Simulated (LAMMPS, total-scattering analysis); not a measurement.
# Volume, density and mixing energy of an Al₇₀Cu₃₀ melt at 1560 K from three neighbouring melts

Anyone who casts or simulates alloys soon needs a composition for which no run was made. For molten Al–Cu at 1560 K, three compositions have been simulated: Al₁₀Cu₉₀, Al₅₀Cu₅₀ and Al₉₀Cu₁₀. We ask what they imply for the volume, density and energy of Al₇₀Cu₃₀, and how strongly the two metals interact.

## From pair energies to a parabola

Let x be the atom fraction of Al, so that the fraction of Cu is 1 − x. In ideal mixing each species contributes a constant partial volume and a constant partial energy. Both quantities, taken per atom, are then linear in x.

The regular solution adds an interaction. Suppose that each atom has z neighbours, that the species are placed at random, and that the pair energies ε do not depend on composition. Counting each pair once gives

U = (z/2)[x²ε_AlAl + (1 − x)²ε_CuCu + 2x(1 − x)ε_AlCu]

Since x² = x − x(1 − x), and likewise for (1 − x)², this is a straight line plus Ωx(1 − x), with

Ω = z[ε_AlCu − (ε_AlAl + ε_CuCu)/2]

The energy is therefore a parabola with second derivative −2Ω. Its coefficient of x² is c_U = −Ω.

Three points fix a parabola, so the pure metals are not needed. For a quantity f known at x₁, x₂ and x₃,

f(x) = f_lin(x) + c(x − x₁)(x − x₃)

c = [(f₃ − f₂)/(x₃ − x₂) − (f₂ − f₁)/(x₂ − x₁)]/(x₃ − x₁)

where f_lin is the line through the outer points and c is the second divided difference. Anything linear in x drops out of c, including the choice of energy zero for each element.

For the volume, the parabola is a further assumption: the strict regular solution has no volume change on mixing. Density is not additive, and is found last, as mean mass over volume.

## The three known melts

| quantity | symbol | value | unit | origin |
| --- | --- | --- | --- | --- |
| atom fraction of Al in Al₁₀Cu₉₀ | x_1 | 0.1 | – | from the composition of the cell |
| volume an atom of member 1 | V_1 | 14.49 | Å³ | computed [1] |
| mean potential energy an atom of member 1 | U_1 | −3.2106 | eV | computed [1] |
| atom fraction of Al in Al₅₀Cu₅₀ | x_2 | 0.5 | – | from the composition of the cell |
| volume an atom of member 2 | V_2 | 16.67 | Å³ | computed [1] |
| mean potential energy an atom of member 2 | U_2 | −3.2674 | eV | computed [1] |
| atom fraction of Al in Al₉₀Cu₁₀ | x_3 | 0.9 | – | from the composition of the cell |
| volume an atom of member 3 | V_3 | 20.63 | Å³ | computed [1] |
| mean potential energy an atom of member 3 | U_3 | −3.0434 | eV | computed [1] |
| atom fraction of Al in the fourth member | x | 0.7 | – | from the composition of the cell |
| mean atomic mass of the fourth member | M̄ | 37.95 | u | tabulated atomic masses |

[1] Computed: LAMMPS, classical molecular dynamics, EAM Al-Cu potential (Cai and co-workers, 1996).

## Volume and density

The straight line through the outer members gives

V_lin = 14.49 + (20.63 − 14.49) × 0.6000/0.8000 = 19.09 Å³

The middle member supplies the curvature:

c_V = [(20.63 − 16.67)/0.4000 − (16.67 − 14.49)/0.4000]/0.8000 = 5.56 Å³

It is positive, so the melt contracts relative to the line:

V_par = 19.09 + 5.56 × 0.6000 × (−0.2000) = 18.42 Å³

With 1 u/Å³ = 1.66054 g/cm³, the density is

ρ = 37.95 × 1.66054/18.42 = 3.421 g/cm³

## Energy and interaction

The same steps for the energy give

U_lin = −3.2106 + 0.1672 × 0.6000/0.8000 = −3.0852 eV

c_U = [(−3.0434 + 3.2674)/0.4000 − (−3.2674 + 3.2106)/0.4000]/0.8000 = 0.877 eV

Hence Ω = −0.877 eV per atom. The fourth melt should lie below the line by

ΔU = 1000 × 0.877 × 0.6000 × (−0.2000) = −105 meV/atom

which puts its energy at roughly −3.2 eV per atom.

The negative sign means that mixing the outer melts releases heat, and that unlike neighbours are preferred. Thermal energy kT at 1560 K is roughly 0.13 eV, so Ω is between six and seven times as large. Shared among about twelve neighbours, it is roughly 0.07 eV per pair, or half of kT.

## Against a direct simulation

The reference is a molecular-dynamics run of Al₇₀Cu₃₀ itself, with the same fitted classical potential as the three inputs. The comparison tests the interpolation; it does not test whether the potential describes real molten Al–Cu.

| quantity | estimate | reference | unit | estimate less reference |
| --- | --- | --- | --- | --- |
| volume, straight line | 19.09 | 18.34 (a) | Å³ | +0.75 (+4.1 %) |
| volume, parabola | 18.42 | 18.34 (a) | Å³ | +0.080 (+0.4 %) |
| density | 3.421 | 3.436 (a) | g/cm³ | −0.015 (−0.4 %) |
| energy over the straight line | −105 | −96.1 (a) | meV/atom | −8.9 |

(a) Full calculation, as in [1].

The straight line overestimates the volume by 4.1 %, and the parabola by 0.4 %. Most of the departure from additivity is thus captured by one curvature. The density miss is the same volume miss with its sign reversed, not a second test.

The predicted energy lies 8.9 meV too deep. Noise may account for part of this. The parabola weights the energies of members 1, 2 and 3 by about −1/8, 3/4 and 3/8. If each of the four runs carries an independent error of 3 meV, the comparison is uncertain by about 4 meV. The miss is about twice that, which suggests a real departure from the parabola without establishing one.

Short-range order would have the right sign. A pair preference of half kT is too strong for truly random placement, and the energy gained by ordering is greatest near equal fractions. The fit at Al₅₀Cu₅₀ absorbs that gain and carries too much of it to Al₇₀Cu₃₀. This is argued, not shown. An interaction that is weaker on the Al-rich side would also fit, and is a conjecture. A run at Al₃₀Cu₇₀ could separate the two: ordering would put its energy above the parabola as well, while a simple asymmetry would put it below.

For Ω itself, 3 meV of noise in each input means about 0.02 eV. The choice of model matters more: since ΔU is proportional to Ω, fitting the fourth melt in place of the middle one, with the same outer melts, would ask for a value near −0.8 eV. The interaction is therefore strong and attractive, known here to about a tenth of its size within this potential.

## Range of validity

The formulas hold for a single liquid phase, with all members at the same temperature and pressure, and for compositions between the outer members. Towards pure Al or pure Cu the parabola becomes an extrapolation. The cells, of some hundreds of atoms, must also be large enough and run long enough for noise to stay small beside the curvature.

Random mixing improves as kT grows relative to the pair preference. On cooling, short-range order strengthens, and a quasi-chemical treatment of pairs or a composition-dependent Ω must replace the constant one. Once the melt begins to freeze, solid solutions and intermetallic compounds take over, each with its own volume and energy, and a single smooth curve no longer describes the alloy.

Measured cost of this study's runs, whether or not they are used above (LAMMPS, 600 atoms), all on 1 thread of Intel Xeon Gold 6455B (Sapphire Rapids), shared host:

| run | formula | wall time |
| --- | --- | --- |
| dynamics of 12936 steps in all | AlCu9 | 14 s |
| dynamics of 12918 steps in all | AlCu | 12 s |
| dynamics of 12917 steps in all | Al7Cu3 | 11 s |
| dynamics of 12908 steps in all | Al9Cu | 10 s |
